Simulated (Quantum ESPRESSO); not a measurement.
# Band extrema and thermoelectric coefficients of KCuBr2 (invented, CuAu-ordered zincblende type), part 6 of 8

How do electrons and holes move in KCuBr2 (invented, CuAu-ordered zincblende type)? Find the band edges, their curvature and the transport coefficients against doping.

Quantum ESPRESSO 7.5; DFT PBEsol, scalar-relativistic, plane waves, GBRV ultrasoft pseudopotentials.

So far, gap on the ground-state mesh (eV): step 2 (a first look on a coarse mesh) 1.09; step 3 (relaxation) 1.26. The relaxed cell has a = 4.331, c = 6.758 Å (conventional setting).

### 7. Search between mesh points

An extremum need not lie on a mesh point. Small steps around each candidate give slope and curvature, and a Newton step moves towards the true extremum.

The input, bands.in:

```
 &control
  verbosity = 'high'
    calculation='bands',
    prefix='x',
    outdir='./tmp',
    pseudo_dir='./pseudo',
 /
 &system
  nbnd = 31
    ibrav=0,
    nat=4,
    ntyp=3,
    ecutwfc=45.0,
    ecutrho=270.0,
    occupations='fixed',
 /
 &electrons
  diago_full_acc = .true.
  diago_thr_init = 1.0d-9
    conv_thr=1.0d-12,
    mixing_beta=0.7,
    electron_maxstep=100,
 /
ATOMIC_SPECIES
 K      39.0983  K.upf
 Cu     63.5460  Cu.upf
 Br     79.9040  Br.upf
CELL_PARAMETERS angstrom
     4.331006097    0.000000000    0.000000000
     0.000000000    4.331006097    0.000000000
     0.000000000    0.000000000    6.757714634
ATOMIC_POSITIONS crystal
 K      0.000000000   0.000000000   0.000000000
 Cu     0.500000000   0.500000000   0.500000000
 Br     0.000000000   0.500000000   0.326277765
 Br     0.500000000   0.000000000   0.673722235
K_POINTS crystal
 19
   0.071428571  0.071428571  0.000000000 1
   0.103473474  0.071428571  0.000000000 1
   0.071428571  0.103473474  0.000000000 1
   0.071428571  0.071428571  0.050000000 1
   0.094087739  0.094087739  0.000000000 1
   0.094087739  0.048769404  0.000000000 1
   0.094087739  0.071428571  0.035355339 1
   0.094087739  0.071428571 -0.035355339 1
   0.071428571  0.094087739  0.035355339 1
   0.071428571  0.094087739 -0.035355339 1
   0.039383669  0.071428571  0.000000000 1
   0.071428571  0.039383669  0.000000000 1
   0.071428571  0.071428571 -0.050000000 1
   0.048769404  0.048769404  0.000000000 1
   0.048769404  0.094087739  0.000000000 1
   0.048769404  0.071428571 -0.035355339 1
   0.048769404  0.071428571  0.035355339 1
   0.071428571  0.048769404 -0.035355339 1
   0.071428571  0.048769404  0.035355339 1
```

The run is started by

```console
OMP_NUM_THREADS=1 mpirun -n 4 pw.x -nk 4 -in bands.in > bands.out
```

The log of the run:

```text
[banner, memory and clock lines left out]
Program PWSCF v.7.5

     Atomic positions and unit cell read from directory:
     ./tmp/x.save/

     Message from routine setup:
     using ibrav=0 with symmetry is DISCOURAGED, use correct ibrav instead

     G-vector sticks info

     bravais-lattice index     =            0
     lattice parameter (alat)  =       8.1844  a.u.
     unit-cell volume          =     855.4094 (a.u.)^3
     number of atoms/cell      =            4
     number of atomic types    =            3
     number of electrons       =        42.00
     number of Kohn-Sham states=           31
     kinetic-energy cutoff     =      45.0000  Ry
     charge density cutoff     =     270.0000  Ry
     Exchange-correlation= SLA  PW   PSX  PSC
                           (   1   4  10   8   0   0   0)

     celldm(1)=   8.184415  celldm(2)=   0.000000  celldm(3)=   0.000000
     celldm(4)=   0.000000  celldm(5)=   0.000000  celldm(6)=   0.000000

     crystal axes: (cart. coord. in units of alat)
               a(1) = (   1.000000   0.000000   0.000000 )
               a(2) = (   0.000000   1.000000   0.000000 )
               a(3) = (   0.000000   0.000000   1.560311 )

     reciprocal axes: (cart. coord. in units 2 pi/alat)
               b(1) = (  1.000000  0.000000  0.000000 )
               b(2) = (  0.000000  1.000000  0.000000 )
               b(3) = (  0.000000  0.000000  0.640898 )

     PseudoPot. # 1 for K  read from file:
     ./pseudo/K.upf
     Pseudo is Ultrasoft + core correction, Zval =  9.0
     Using radial grid of  841 points,  6 beta functions with:
                l(1) =   0
                l(2) =   0
                l(3) =   1
                l(4) =   1
                l(5) =   2
                l(6) =   2
     Q(r) pseudized with  6 coefficients,  rinner =    1.500   1.500   1.500
                                                       1.500   1.500

     PseudoPot. # 2 for Cu read from file:
     ./pseudo/Cu.upf
     Pseudo is Ultrasoft + core correction, Zval = 19.0
     Using radial grid of  867 points,  6 beta functions with:
                l(1) =   0
                l(2) =   0
                l(3) =   1
                l(4) =   1
                l(5) =   2
                l(6) =   2
     Q(r) pseudized with  8 coefficients,  rinner =    1.150   1.150   1.150
                                                       1.150   1.150

     PseudoPot. # 3 for Br read from file:
     ./pseudo/Br.upf
     Pseudo is Ultrasoft + core correction, Zval =  7.0
     Using radial grid of  879 points,  6 beta functions with:
                l(1) =   0
                l(2) =   0
                l(3) =   1
                l(4) =   1
                l(5) =   2
                l(6) =   2
     Q(r) pseudized with  8 coefficients,  rinner =    1.200   1.200   1.200
                                                       1.200   1.200

     atomic species   valence    mass     pseudopotential
     K                 9.00    39.09830     K ( 1.00)
     Cu               19.00    63.54600     Cu( 1.00)
     Br                7.00    79.90400     Br( 1.00)

      8 Sym. Ops. (no inversion) found

   Cartesian axes

     site n.     atom                  positions (alat units)
         1        K      tau(   1) = (   0.0000000   0.0000000   0.0000000  )
         2        Cu     tau(   2) = (   0.5000000   0.5000000   0.7801553  )
         3        Br     tau(   3) = (   0.0000000   0.5000000   0.5090946  )
         4        Br     tau(   4) = (   0.5000000   0.0000000   1.0512159  )

   Crystallographic axes

     site n.     atom                  positions (cryst. coord.)
         1        K      tau(   1) = (  0.0000000  0.0000000  0.0000000  )
         2        Cu     tau(   2) = (  0.5000000  0.5000000  0.5000000  )
         3        Br     tau(   3) = (  0.0000000  0.5000000  0.3262778  )
         4        Br     tau(   4) = (  0.5000000  0.0000000  0.6737222  )

     number of k points=    19
                       cart. coord. in units 2pi/alat
        k(    1) = (   0.0714286   0.0714286   0.0000000), wk =   0.1052632
        k(    2) = (   0.1034735   0.0714286   0.0000000), wk =   0.1052632
        k(    3) = (   0.0714286   0.1034735   0.0000000), wk =   0.1052632
        k(    4) = (   0.0714286   0.0714286   0.0320449), wk =   0.1052632
        k(    5) = (   0.0940877   0.0940877   0.0000000), wk =   0.1052632
        k(    6) = (   0.0940877   0.0487694   0.0000000), wk =   0.1052632
        [...]

                       cryst. coord.
        k(    1) = (   0.0714286   0.0714286   0.0000000), wk =   0.1052632
        k(    2) = (   0.1034735   0.0714286   0.0000000), wk =   0.1052632
        k(    3) = (   0.0714286   0.1034735   0.0000000), wk =   0.1052632
        k(    4) = (   0.0714286   0.0714286   0.0500000), wk =   0.1052632
        k(    5) = (   0.0940877   0.0940877   0.0000000), wk =   0.1052632
        k(    6) = (   0.0940877   0.0487694   0.0000000), wk =   0.1052632
        [...]

     Dense  grid:    64091 G-vectors     FFT dimensions: (  45,  45,  72)

     Smooth grid:    34939 G-vectors     FFT dimensions: (  36,  36,  60)

     Dynamical RAM for                 wfc:       2.06 MB

     Dynamical RAM for     wfc (w. buffer):       2.06 MB

     Dynamical RAM for           str. fact:       2.93 MB

     Dynamical RAM for           local pot:       0.00 MB

     Dynamical RAM for          nlocal pot:       4.79 MB

     Dynamical RAM for                qrad:       3.96 MB

     Dynamical RAM for          rho,v,vnew:       6.27 MB

     Dynamical RAM for           G-vectors:       3.93 MB

     Dynamical RAM for          h,s,v(r/c):       0.18 MB

     Dynamical RAM for          <psi|beta>:       0.03 MB

     Dynamical RAM for                 psi:       4.13 MB

     Dynamical RAM for                hpsi:       4.13 MB

     Dynamical RAM for                spsi:       4.13 MB

     Dynamical RAM for      wfcinit/wfcrot:       4.15 MB

     Dynamical RAM for           addusdens:      46.70 MB

     The potential is recalculated from file :
     ./tmp/x.save/charge-density

     Starting wfcs are   29 randomized atomic wfcs +    2 random wfcs

     Band Structure Calculation
     Davidson diagonalization with overlap

     Computing kpt #:     1  of     5 on this pool
     c_bands:  2 eigenvalues not converged

     Computing kpt #:     2  of     5 on this pool
     c_bands:  1 eigenvalues not converged

     Computing kpt #:     3  of     5 on this pool
     c_bands:  1 eigenvalues not converged

     Computing kpt #:     4  of     5 on this pool
     c_bands:  2 eigenvalues not converged

     Computing kpt #:     5  of     5 on this pool
     c_bands:  1 eigenvalues not converged

     ethr =  1.00E-09,  avg # of iterations =120.0

     End of band structure calculation

          k = 0.0714 0.0714 0.0000 (  4389 PWs)   bands (ev):

  -106.4639 -64.0928 -64.0402 -64.0402 -26.2332 -11.3460 -11.1364  -9.8203
    -9.8166  -9.5567  -0.3932   0.0324   0.0367   0.5755   1.1709   1.2794
     2.8365   2.9543   3.6541   3.7070   3.8651   5.3267   7.1630   8.6172
     8.9469  10.5213  11.0761  11.3116  11.3272  11.6771  11.7661

          k = 0.1035 0.0714 0.0000 (  4369 PWs)   bands (ev):

  -106.4638 -64.0928 -64.0402 -64.0402 -26.2330 -11.3393 -11.1354  -9.8216
    -9.8161  -9.5603  -0.4197   0.0208   0.0411   0.5768   1.1305   1.2858
     2.8488   2.9499   3.5996   3.6879   3.8636   5.4453   7.2464   8.6675
     8.9671  10.4891  10.9686  11.2415  11.3274  11.6838  11.7825

          k = 0.0714 0.1035 0.0000 (  4369 PWs)   bands (ev):

  -106.4638 -64.0928 -64.0402 -64.0402 -26.2330 -11.3393 -11.1354  -9.8216
    -9.8161  -9.5603  -0.4197   0.0208   0.0411   0.5768   1.1305   1.2858
     2.8488   2.9499   3.5996   3.6879   3.8636   5.4453   7.2464   8.6675
     8.9671  10.4891  10.9686  11.2415  11.3274  11.6838  11.7825

          k = 0.0714 0.0714 0.0320 (  4381 PWs)   bands (ev):

  -106.4639 -64.0928 -64.0402 -64.0402 -26.2332 -11.3513 -11.1301  -9.8203
    -9.8166  -9.5578  -0.3909   0.0294   0.0394   0.5696   1.1722   1.2794
     2.8365   2.9539   3.6518   3.7090   3.8629   5.3467   7.1705   8.6171
     8.9304  10.5062  11.0743  11.2480  11.3694  11.6422  11.8249

     [... levels at further points cut ...]
          k = 0.0714 0.0488 0.0227 (  4385 PWs)   bands (ev):

  -106.4639 -64.0928 -64.0402 -64.0402 -26.2334 -11.3520 -11.1337  -9.8195
    -9.8168  -9.5555  -0.3809   0.0314   0.0440   0.5712   1.1962   1.2724
     2.8305   2.9563   3.6713   3.7348   3.8592   5.2743   7.1243   8.5887
     8.9313  10.5330  11.1393  11.2839  11.3865  11.6410  11.7847

     XML data file, pseudopotentials, collected wavefunctions
```

It took 19 s on 4 MPI ranks of Arm Neoverse V2, shared host; peak memory 0.11 GiB; 76 s of CPU time.

### 8. Locating the extrema

The input, bands.in:

```
 &control
  verbosity = 'high'
    calculation='bands',
    prefix='x',
    outdir='./tmp',
    pseudo_dir='./pseudo',
 /
 &system
  nbnd = 31
    ibrav=0,
    nat=4,
    ntyp=3,
    ecutwfc=45.0,
    ecutrho=270.0,
    occupations='fixed',
 /
 &electrons
  diago_full_acc = .true.
  diago_thr_init = 1.0d-9
    conv_thr=1.0d-12,
    mixing_beta=0.7,
    electron_maxstep=100,
 /
ATOMIC_SPECIES
 K      39.0983  K.upf
 Cu     63.5460  Cu.upf
 Br     79.9040  Br.upf
CELL_PARAMETERS angstrom
     4.331006097    0.000000000    0.000000000
     0.000000000    4.331006097    0.000000000
     0.000000000    0.000000000    6.757714634
ATOMIC_POSITIONS crystal
 K      0.000000000   0.000000000   0.000000000
 Cu     0.500000000   0.500000000   0.500000000
 Br     0.000000000   0.500000000   0.326277765
 Br     0.500000000   0.000000000   0.673722235
K_POINTS crystal
 19
   0.082408505  0.082408505  0.000000000 1
   0.093090139  0.082408505  0.000000000 1
   0.082408505  0.093090139  0.000000000 1
   0.082408505  0.082408505  0.016666667 1
   0.089961561  0.089961561  0.000000000 1
   0.089961561  0.074855449  0.000000000 1
   0.089961561  0.082408505  0.011785113 1
   0.089961561  0.082408505 -0.011785113 1
   0.082408505  0.089961561  0.011785113 1
   0.082408505  0.089961561 -0.011785113 1
   0.071726871  0.082408505  0.000000000 1
   0.082408505  0.071726871  0.000000000 1
   0.082408505  0.082408505 -0.016666667 1
   0.074855449  0.074855449  0.000000000 1
   0.074855449  0.089961561  0.000000000 1
   0.074855449  0.082408505 -0.011785113 1
   0.074855449  0.082408505  0.011785113 1
   0.082408505  0.074855449 -0.011785113 1
   0.082408505  0.074855449  0.011785113 1
```

The log of the run:

```text
[banner, memory and clock lines left out]
Program PWSCF v.7.5

     Atomic positions and unit cell read from directory:
     ./tmp/x.save/

     Message from routine setup:
     using ibrav=0 with symmetry is DISCOURAGED, use correct ibrav instead

     G-vector sticks info

     bravais-lattice index     =            0
     lattice parameter (alat)  =       8.1844  a.u.
     unit-cell volume          =     855.4094 (a.u.)^3
     number of atoms/cell      =            4
     number of atomic types    =            3
     number of electrons       =        42.00
[...]
8.9661  10.4869  10.9657  11.2406  11.3314  11.6998  11.7828

          k = 0.0824 0.0824 0.0107 (  4369 PWs)   bands (ev):

[...]
8.9563  10.4973  11.0036  11.2570  11.3350  11.6832  11.7898

     [... levels at further points cut ...]
          k = 0.0824 0.0749 0.0076 (  4375 PWs)   bands (ev):

[...]
-9.8164  -9.5581  -0.4027   0.0285   0.0368   0.5760   1.1534   1.2832
     2.8413   2.9526   3.6353   3.6942   3.8658   5.3760   7.1969   8.6386
     8.9526  10.5062  11.0293  11.2752  11.3328  11.6814  11.7942

     XML data file, pseudopotentials, collected wavefunctions
```

Elapsed: 19 s, on 4 MPI ranks; peak memory 0.11 GiB.

(Continued in part 7 of 8.)

[Launcher and loader lines and one remark on files are left out of these logs.]

[Logs are printed without paths, hosts, clocks, repeated set-up lines and the standing remarks that a program may print on its own settings, such as how far it seeks lower states.]

[Hosts, paths, dates, database ids (printed as entryN), source tags and the programs' standing remarks are cut or masked in the printed files.]
